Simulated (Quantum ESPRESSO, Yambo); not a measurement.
# Quasiparticle gap of MoS2 (2H monolayer) in Yambo, part 2 of 3

Aim: the G0W0 gap of MoS2 (2H monolayer) on PBE, step by step.

Quantum ESPRESSO 7.5 and Yambo 5.3.0; PBE and many-body steps on it, plane waves. Known limits of the many-body steps: not at the basis limit; no spin-orbit coupling.

So far. Step 3 (Ground state): The gap is indirect, with the least direct gap 0.018 eV higher.

### 4. Bands along the symmetry lines

Level of this step: DFT, PBE, plane waves, norm-conserving pseudopotentials (Quantum ESPRESSO).

Levels along a band path, at the cheap level, show where the edges lie and whether the meshes to come will hold them.

Contents of pw.in:

```
&control
  calculation = 'bands'
  prefix = 'x'
  outdir = 'o'
  pseudo_dir = 'pseudo'
/
&system
  ibrav = 0
  nat = 3
  ntyp = 2
  ecutwfc = 72.0
  nbnd = 19
  force_symmorphic = .true.
/
&electrons
  conv_thr = 1e-9
  electron_maxstep = 80
  diago_full_acc = .true.
  diago_thr_init = 5e-6
/
ATOMIC_SPECIES
  Mo 95.95 Mo.upf
  S 32.06 S.upf
CELL_PARAMETERS angstrom
  3.1851871550 -0.0000000002 0.0000000000
  -1.5925935773 2.7584529921 0.0000000000
  0.0000000000 0.0000000000 16.0000000000
ATOMIC_POSITIONS crystal
  Mo 0.3333333333 0.6666666667 0.5000000000
  S 0.6666666667 0.3333333333 0.5976878830
  S 0.6666666667 0.3333333333 0.4023121170
K_POINTS crystal
  25
  0.00000000 0.00000000 0.00000000 1
  0.06250000 0.00000000 0.00000000 1
  0.12500000 0.00000000 0.00000000 1
  0.18750000 0.00000000 0.00000000 1
  0.25000000 0.00000000 0.00000000 1
  0.31250000 0.00000000 0.00000000 1
  0.37500000 0.00000000 0.00000000 1
  0.43750000 0.00000000 0.00000000 1
  0.50000000 0.00000000 0.00000000 1
  0.47916667 0.04166667 0.00000000 1
  0.45833333 0.08333333 0.00000000 1
  0.43750000 0.12500000 0.00000000 1
  0.41666666 0.16666666 0.00000000 1
  0.39583333 0.20833333 0.00000000 1
  0.37500000 0.25000000 0.00000000 1
  0.35416666 0.29166666 0.00000000 1
  0.33333333 0.33333333 0.00000000 1
  0.29166666 0.29166666 0.00000000 1
  0.25000000 0.25000000 0.00000000 1
  0.20833333 0.20833333 0.00000000 1
  0.16666666 0.16666666 0.00000000 1
  0.12500000 0.12500000 0.00000000 1
  0.08333333 0.08333333 0.00000000 1
  0.04166667 0.04166667 0.00000000 1
  0.00000000 0.00000000 0.00000000 1
```

The run is started by

```bash
$ OMP_NUM_THREADS=1 mpirun -n 16 pw.x -nk 16 -in pw.in > pw.out
```

What it wrote:

```text
[banner, memory and clock lines left out]
Program PWSCF v.7.5 starts

     Atomic positions and unit cell read from directory:
     o/x.save/

     Message from routine setup:
     using ibrav=0 with symmetry is DISCOURAGED, use correct ibrav instead

     G-vector sticks info

     bravais-lattice index     =            0
     lattice parameter (alat)  =       6.0191  a.u.
     unit-cell volume          =     948.6743 (a.u.)^3
     number of atoms/cell      =            3
     number of atomic types    =            2
     number of electrons       =        26.00
     number of Kohn-Sham states=           19
     kinetic-energy cutoff     =      72.0000  Ry
     charge density cutoff     =     288.0000  Ry
     Exchange-correlation= PBE
                           (   1   4   3   4   0   0   0)

     celldm(1)=   6.019131  celldm(2)=   0.000000  celldm(3)=   0.000000
     celldm(4)=   0.000000  celldm(5)=   0.000000  celldm(6)=   0.000000

     crystal axes: (cart. coord. in units of alat)
               a(1) = (   1.000000  -0.000000   0.000000 )
               a(2) = (  -0.500000   0.866025   0.000000 )
               a(3) = (   0.000000   0.000000   5.023253 )

     reciprocal axes: (cart. coord. in units 2 pi/alat)
               b(1) = (  1.000000  0.577350 -0.000000 )
               b(2) = (  0.000000  1.154701 -0.000000 )
               b(3) = ( -0.000000 -0.000000  0.199074 )
     Pseudo is Norm-conserving + core correction, Zval = 14.0
     Generated using ONCVPSP code by D. R. Hamann
     Using radial grid of 1640 points,  6 beta functions with:
     Pseudo is Norm-conserving + core correction, Zval =  6.0
     Generated using ONCVPSP code by D. R. Hamann
     Using radial grid of 1146 points,  6 beta functions with:
     Mo               14.00    95.95000     Mo( 1.00)
     S                 6.00    32.06000     S ( 1.00)

     12 Sym. Ops. (no inversion) found

   Cartesian axes

     site n.     atom                  positions (alat units)
         1        Mo     tau(   1) = (  -0.0000000   0.5773503   2.5116264  )
         2        S      tau(   2) = (   0.5000000   0.2886751   3.0023373  )
         3        S      tau(   3) = (   0.5000000   0.2886751   2.0209154  )

     number of k points=    25
                       cart. coord. in units 2pi/alat
        k(    1) = (   0.0000000   0.0000000   0.0000000), wk =   0.0800000
        k(    2) = (   0.0625000   0.0360844   0.0000000), wk =   0.0800000
        k(    3) = (   0.1250000   0.0721688   0.0000000), wk =   0.0800000
[...]
[... 13 further rows ...]
        k(   24) = (   0.0416667   0.0721688   0.0000000), wk =   0.0800000
        k(   25) = (   0.0000000   0.0000000   0.0000000), wk =   0.0800000

     Dense  grid:    78259 G-vectors     FFT dimensions: (  36,  36, 180)

     The potential is recalculated from file :
     o/x.save/charge-density

     Starting wfcs are   18 randomized atomic wfcs +    1 random wfcs

     Band Structure Calculation

     End of band structure calculation

          k = 0.0000 0.0000 0.0000 (  9735 PWs)   bands (ev):

   -60.6250 -34.7610 -34.5547 -34.5547 -13.8098 -12.5097  -5.3277  -2.3418
    -2.3418  -1.4986  -1.2395  -1.2395   0.2653   3.0177   3.0177   3.2627
     3.2627   5.6114   6.0381

          k = 0.0625 0.0361 0.0000 (  9744 PWs)   bands (ev):

   -60.6236 -34.7582 -34.5691 -34.5580 -13.7522 -12.4859  -5.2611  -2.4737
[...]
3.1963   5.7183   6.1137

          k = 0.1250 0.0722 0.0000 (  9746 PWs)   bands (ev):

[...]
3.3858   5.9766   6.3355

[...]
k = 0.0417 0.0722 0.0000 (  9735 PWs)   bands (ev):

[...]
3.1734   5.7506   6.1387

          k = 0.0000 0.0000 0.0000 (  9735 PWs)   bands (ev):

   -60.6250 -34.7610 -34.5547 -34.5547 -13.8098 -12.5097  -5.3277  -2.3418
    -2.3418  -1.4986  -1.2395  -1.2395   0.2653   3.0177   3.0177   3.2627
     3.2627   5.6114   6.0381

     XML data file, pseudopotentials, collected wavefunctions
```

Elapsed: 4.5 s, on 16 MPI ranks of AMD EPYC 7R43, shared host; peak memory 1.4 GiB; 66 s of CPU time.

Numbers from this step:

```yaml
gap: 1.657 eV
k_of_the_valence_top: 0, 0, 0
k_of_the_conduction_bottom: 0.3333, 0.3333, 0
least_direct_gap: 1.676 eV
```

The gap is 1.657 eV, as in the run before at this level.

Electronic bands along the path, in eV, zero at the top of the highest filled band:

```csv
point,band 10,band 11,band 12,band 13,band 14,band 15,band 16,band 17
Γ,-1.76,-1.50,-1.50,0.00,2.75,2.75,3.00,3.00
halfway,-2.48,-1.79,-1.32,-0.72,2.17,2.35,2.89,3.76
M,-3.16,-1.86,-0.98,-0.63,2.23,2.74,3.86,4.29
halfway,-3.12,-2.35,-1.88,-0.32,2.12,3.02,3.49,4.37
K,-3.55,-2.86,-2.15,-0.02,1.66,3.06,3.53,4.84
halfway,-3.17,-1.97,-1.04,-0.78,1.93,2.47,2.66,4.15
Γ,-1.76,-1.50,-1.50,0.00,2.75,2.75,3.00,3.00
```

### 5. Empty states on the mesh, 9×9×1 mesh, 109 bands

The sums over transitions need many empty states on a uniform mesh; this step solves for them.

Contents of pw.in:

```
&control
  calculation = 'nscf'
  prefix = 'x'
  outdir = 'o'
  pseudo_dir = 'pseudo'
/
&system
  ibrav = 0
  nat = 3
  ntyp = 2
  ecutwfc = 72.0
  nbnd = 109
  force_symmorphic = .true.
/
&electrons
  conv_thr = 1e-9
  electron_maxstep = 80
  diago_full_acc = .true.
  diago_thr_init = 5e-6
/
ATOMIC_SPECIES
  Mo 95.95 Mo.upf
  S 32.06 S.upf
CELL_PARAMETERS angstrom
  3.1851871550 -0.0000000002 0.0000000000
  -1.5925935773 2.7584529921 0.0000000000
  0.0000000000 0.0000000000 16.0000000000
ATOMIC_POSITIONS crystal
  Mo 0.3333333333 0.6666666667 0.5000000000
  S 0.6666666667 0.3333333333 0.5976878830
  S 0.6666666667 0.3333333333 0.4023121170
K_POINTS automatic
  9 9 1 0 0 0
```

The run is started by

```bash
$ OMP_NUM_THREADS=1 mpirun -n 16 pw.x -nk 4 -in pw.in > pw.out
```

What it wrote:

```text
[banner, memory and clock lines left out]
Program PWSCF v.7.5 starts

     Atomic positions and unit cell read from directory:
     o/x.save/

     Message from routine setup:
     using ibrav=0 with symmetry is DISCOURAGED, use correct ibrav instead

     bravais-lattice index     =            0
     lattice parameter (alat)  =       6.0191  a.u.
     unit-cell volume          =     948.6743 (a.u.)^3
     number of atoms/cell      =            3
     number of atomic types    =            2
     number of electrons       =        26.00
     number of Kohn-Sham states=          109
     kinetic-energy cutoff     =      72.0000  Ry
     charge density cutoff     =     288.0000  Ry
     Exchange-correlation= PBE
                           (   1   4   3   4   0   0   0)

     celldm(1)=   6.019131  celldm(2)=   0.000000  celldm(3)=   0.000000
     celldm(4)=   0.000000  celldm(5)=   0.000000  celldm(6)=   0.000000

     crystal axes: (cart. coord. in units of alat)
               a(1) = (   1.000000  -0.000000   0.000000 )
               a(2) = (  -0.500000   0.866025   0.000000 )
               a(3) = (   0.000000   0.000000   5.023253 )

     reciprocal axes: (cart. coord. in units 2 pi/alat)
               b(1) = (  1.000000  0.577350 -0.000000 )
               b(2) = (  0.000000  1.154701 -0.000000 )
               b(3) = ( -0.000000 -0.000000  0.199074 )
     Pseudo is Norm-conserving + core correction, Zval = 14.0
     Generated using ONCVPSP code by D. R. Hamann
     Using radial grid of 1640 points,  6 beta functions with:
     Pseudo is Norm-conserving + core correction, Zval =  6.0
     Generated using ONCVPSP code by D. R. Hamann
     Using radial grid of 1146 points,  6 beta functions with:
     Mo               14.00    95.95000     Mo( 1.00)
     S                 6.00    32.06000     S ( 1.00)

     12 Sym. Ops. (no inversion) found

   Cartesian axes

     site n.     atom                  positions (alat units)
         1        Mo     tau(   1) = (  -0.0000000   0.5773503   2.5116264  )
         2        S      tau(   2) = (   0.5000000   0.2886751   3.0023373  )
         3        S      tau(   3) = (   0.5000000   0.2886751   2.0209154  )

     number of k points=    12
                       cart. coord. in units 2pi/alat
        k(    1) = (   0.0000000   0.0000000   0.0000000), wk =   0.0246914
        k(    2) = (   0.0000000   0.1283001   0.0000000), wk =   0.1481481
        k(    3) = (   0.0000000   0.2566001   0.0000000), wk =   0.1481481
[...]
k(   11) = (   0.2222222   0.5132002   0.0000000), wk =   0.2962963
        k(   12) = (   0.3333333   0.5773503   0.0000000), wk =   0.0493827

     Dense  grid:    78259 G-vectors     FFT dimensions: (  36,  36, 180)

     The potential is recalculated from file :
     o/x.save/charge-density

     Starting wfcs are   18 randomized atomic wfcs +   91 random wfcs

     Band Structure Calculation

     End of band structure calculation

          k = 0.0000 0.0000 0.0000 (  9735 PWs)   bands (ev):

   -60.6250 -34.7610 -34.5547 -34.5547 -13.8098 -12.5097  -5.3277  -2.3418
    -2.3418  -1.4986  -1.2395  -1.2395   0.2653   3.0177   3.0177   3.2627
     3.2627   5.6114   6.0380   6.4922   7.3931   9.1858   9.2855  10.7982
[...]
40.7859  41.7424  42.7412  42.7412  43.1104

          k = 0.0000 0.1283 0.0000 (  9744 PWs)   bands (ev):

[...]
41.3103  41.5390  42.0253  42.5987  42.9453

          k = 0.0000 0.2566 0.0000 (  9774 PWs)   bands (ev):

[...]
36.1719  37.0062  37.1908  37.3829  37.7383  37.8584  38.4142  38.8268
    39.1122  39.3451  39.5891  40.1536  41.0150  41.0599  41.2651  42.0525
    42.5084  42.6512  43.0476  43.3893  43.4279

          k = 0.0000 0.3849 0.0000 (  9806 PWs)   bands (ev):

     [... further k-points ...]

     highest occupied, lowest unoccupied level (ev):     0.2653    1.9226

     XML data file, pseudopotentials, collected wavefunctions
```

Run time: 10 s. Hardware: 16 MPI ranks; peak memory 1.2 GiB; 2.7 min of CPU time.

Numbers from this step:

```
gap                                                           : 1.657 eV
k of the valence top                                          : 0, 0, 0
k of the conduction bottom                                    : 0.3333, 0.3333, 0
least direct gap                                              : 1.676 eV
k points computed                                             : 12
lowest point of the top converged band, above the valence top : 42.68 eV
```

On this mesh the gap is 1.657 eV.

### 6. Conversion and set-up

This step: Yambo 5.3.0; conversion and set-up on PBE, plane waves, norm-conserving pseudopotentials.

The states are converted to the many-body program's format and the q mesh is built.

The run is started by

```bash
$ (cd o/x.save; p2y > p2y.log; mv SAVE ../..); yambo > setup.log
```

What it wrote:

```text
 Yambo, version 5.3.0

 [02] CORE Variables Setup
 =========================

  [02.01] Unit cells
  ==================

  Cell kind             :  HCP
  Atoms in the cell     :  Mo  S
  number of Mo atoms    :  1
  number of S  atoms    :  2

  List of atomic masses
  Mass of Mo    :  95.95000
  Mass of S     :  32.06000

  List of atomic coordinates    : [cc]
  Mo1       : -0.48993E-10   3.4751       15.118      order 1
  S1       :   3.00957   1.73757  18.07146  order 2
  S2       :   3.00957   1.73757  12.16416  order 3

  Alat factors          :   6.01913   5.21272  30.23562 [a.u.]
  Direct lattice volume :  948.6743 [a.u.]
  Direct lattice vectors:  A[ 1 ]  A[ 2 ]  A[ 3 ]
   A[ 1 ]:   1.0000     -0.72504E-10   0.0000      [iru]
    6.0191     -0.37795E-09   0.0000      [cc]
   A[ 2 ]: -0.500000  1.000000  0.000000  [iru]
  -3.009566  5.212721  0.000000  [cc]
   A[ 3 ]:  0.000000  0.000000  1.000000  [iru]
    0.00000   0.00000  30.23562  [cc]

  Recip. lattice volume :  0.261470 [a.u.]
  Recip. lattice vectors:  B[ 1 ]  B[ 2 ]  B[ 3 ]
   B[ 1 ]:  1.000000  0.500000  0.000000  [iku]
   1.043869  0.602678 -0.000000  [cc]
   B[ 2 ]:  0.72504E-10   1.0000       0.0000      [iku]
   0.75685E-10   1.2054      -0.0000      [cc]
   B[ 3 ]:  0.000000  0.000000  1.000000  [iku]
  -0.000000 -0.000000  0.207807  [cc]

  [02.02] Symmetries
  ==================

  Inversion symmetry    : yes
  Spatial inversion     : no
  Inversion index       :  13
  K-space Time-reversal : yes
  Magnetic symmetries   : no
  Time-reversal derived K-space symmetries:  13  24
  Group table correct   : yes
  Symmetries units      :  [cc]

   [S  1]:   1.0000      0.31434E-26   0.0000     -0.21911E-16   1.0000       0.0000       0.0000       0.0000       1.0000
   [S  2]:  -1.0000      0.12558E-09   0.0000      0.14501E-09   1.0000       0.0000       0.0000       0.0000      -1.0000
   [S  3]: -0.500000  0.866025  0.000000 -0.866025 -0.500000  0.000000  0.000000  0.000000  1.000000
[...]
[S  9]: -0.500000 -0.866025  0.000000  0.866025 -0.500000  0.000000  0.000000  0.000000 -1.000000
   [S 10]: -0.500000  0.866025  0.000000 -0.866025 -0.500000  0.000000  0.000000  0.000000 -1.000000
     [... 12 further rows ...]
   [S*23]: -0.500000 -0.866025 -0.000000 -0.866025  0.500000 -0.000000 -0.000000 -0.000000 -1.000000
   [S*24]: -0.500000  0.866025 -0.000000  0.866025  0.500000 -0.000000 -0.000000 -0.000000 -1.000000

  [02.03] Reciprocal space
  ========================

  nG shells         :   3782
  nG charge         :   78259
  nG WFs            :  12091
  nC WFs            :   9816
  G-vecs. in first 80 shells:  [ Number ]
    1   3   5   7   9  11  17  29  31
    43   55   57   69   81   83   95   97  109
   121  123  129  141  153  165  177  189  191
[...]
767   779   791   803   815   839   851   863
  ...
  Shell energy in first 80 shells:  [ mHa ]
[...]
WF components:   9744
  K [ 3]         [rlu]: -0.41704E-26  0.22222       0.0000
         WF components:   9774
[...]
K [ 8]         [rlu]:  0.111111  0.333333  0.000000
[...]
K [ 9]         [rlu]:  0.111111  0.444444  0.000000
[...]
K [10]         [rlu]:  0.222222  0.222222  0.000000
[...]
K [11]         [rlu]:  0.222222  0.333333  0.000000
         WF components:   9789
  K [12]         [rlu]:  0.333333  0.333333  0.000000
         WF components:   9804

  [02.05] Energies & Occupations
  ==============================

  [X] === General ===
  [X] Electronic Temperature                        :  0.000000  0.000000 [eV K]
  [X] Bosonic    Temperature                        :  0.000000  0.000000 [eV K]
  [X] Finite Temperature mode                       : no
  [X] El. density                                   :  0.18495E+24 [cm-3]
  [X] Fermi Level                                   :  0.265295 [eV]

  [X] === Gaps and Widths ===
  [X] Conduction Band Min                           :  1.657322 [eV]
  [X] Valence Band Max                              :  0.000000 [eV]
  [X] Filled Bands                                  :  13
  [X] Empty Bands                                   :   14  109
  [X] Direct Gap                                    :  1.675646 [eV]
  [X] Direct Gap localized at k                     :  12
  [X] Indirect Gap                                  :  1.657322 [eV]
  [X] Indirect Gap between kpts                     :   1  12
  [X] Last valence band width                       :  0.962499 [eV]
  [X] 1st conduction band width                     :  1.095037 [eV]

  E @ K [ 1]:  [eV]
  -60.89029 -35.02629 -34.82001 -34.82001 -14.07505 -12.77495  -5.59297  -2.60713
[...]
occ @ K [ 1]
[...]
E @ K [ 2]:  [eV]
[...]
occ @ K [ 2]
[...]
E @ K [ 3]:  [eV]
[...]
occ @ K [ 3]
[...]
E @ K [ 8]:  [eV]
[...]
occ @ K [ 8]
[...]
E @ K [ 9]:  [eV]
[...]
occ @ K [ 9]
[...]
E @ K [10]:  [eV]
[...]
occ @ K [10]
[...]
E @ K [11]:  [eV]
[...]
occ @ K [11]
[...]
E @ K [12]:  [eV]
[...]
occ @ K [12]
[...]
0.000000  0.000000  0.000000  0.000000  0.000000  0.000000  0.000000  0.000000
   0.000000  0.000000  0.000000  0.000000  0.000000  0.000000  0.000000  0.000000

 [03] Transferred momenta grid and indexing
 ==========================================

 IBZ Q-points                                      :  12
 BZ  Q-points                                      :   81

 K/Q-points units:
 rlu = crystal or reduced units; cc = cartesian coordinates; iku = interal k-units

 Q [ 1]         [rlu]:  0.000000  0.000000  0.000000
 Q [ 2]         [rlu]: -0.28112E-17  0.11111       0.0000
 Q [ 3]         [rlu]: -0.56224E-17  0.22222       0.0000
[...]
Q [ 8]         [rlu]:  0.111111  0.333333  0.000000
 Q [ 9]         [rlu]:  0.111111  0.444444  0.000000
 Q [10]         [rlu]:  0.222222  0.222222  0.000000
 Q [11]         [rlu]:  0.222222  0.333333  0.000000
 Q [12]         [rlu]:  0.333333  0.333333  0.000000

  [03.01] X indexes
  =================

   [03.01.01] Sigma indexes
   ========================

 [06] Game Over & Game summary
```

[end of part 2 of 3]

[Paths, hosts, dates, memory and timing lines, banners, echoed tables and standing remarks are left out of the program output.]

[Logs are printed without paths, hosts, clocks, repeated set-up lines and the standing remarks that a program may print on its own settings, such as how far it seeks lower states.]

[Runs of the session that timed out or met a known fault of the program may be left out.]

[Hosts, paths, dates, database ids (printed as entryN), source tags and the programs' standing remarks are cut or masked in the printed files.]
